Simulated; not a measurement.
### AlP (F-43m):Be_Al (0), core-level shifts

The cell holds 64 atoms: 31 Al, 32 P and 1 Be. Its edges and angles: a = 11.014 Å, b = 11.014 Å, c = 11.014 Å, α = 90.0°, β = 90.0°, γ = 90.0°. It derives from AlP (space group F-43m). Nearest the centre at fractional (0.500, 0.500, 0.500): Be57 at 0.03 Å, P46 at 2.23 Å, P31 at 2.24 Å, P53 at 2.24 Å, P8 at 2.24 Å, Al12 at 3.83 Å, Al42 at 3.83 Å, Al34 at 3.83 Å.

```yaml
method: plane-wave PAW DFT, PBE; core-level binding energies by total-energy differences with a full core hole, atom by atom
program: unnamed code
settings: cutoff 420 eV, 1×1×1 k-mesh, smearing width 0.01 eV, host energy dense -647.222 eV/atom, host miss at planned k 0.0498631 eV/atom, planned k 1x1x1 Gamma-centred, labelled P_a: 21, Al_b: 0, Be_c: 56, P_d: 45, Al_e: 11, P_f: 60, Al_g: 40, PAW set soft 2, cell from the host's, relaxed in a run of its own
cost: 1 run, 3 min in all on 4 threads of Arm Neoverse V2, shared host (the runs of this entry)
notes: In doubt: the core-hole state may not be the lowest, which bears on core levels. The run is spin-polarised, with a total moment of 1.00 μB a cell (absolute 1.08). One k-point samples the zone, so gaps and level spacings can miss the band edges. Limits: sampling at the zone centre alone can move energies of charged and open-shell states by tenths of an eV or more in cells of this size; PBE makes the gap too small and tends to spread out bound carriers.
shift_of_p_2p_on_p46_2p2_a_from_the_centre: -0.31 eV
shift_of_al_2p_on_al12_3p8_a_from_the_centre: -0.12 eV
shift_of_p_2p_on_p61_4p5_a_from_the_centre: -0.07 eV
shift_of_al_2p_on_al41_5p5_a_from_the_centre: -0.07 eV
```

The largest shift is -0.31 eV, on P46: a lower binding energy, as for an atom that has gained charge or whose hole is screened by the defect's electrons. Total-energy differences hold the final-state screening. The far atom is only some ångströms off, so it stands for the bulk roughly; holes see their images.

[Logs are printed without paths, hosts, clocks, repeated set-up lines and the standing remarks that a program may print on its own settings, such as how far it seeks lower states.]

[Hosts, paths, dates, database ids (printed as entryN), source tags and the programs' standing remarks are cut or masked in the printed files.]
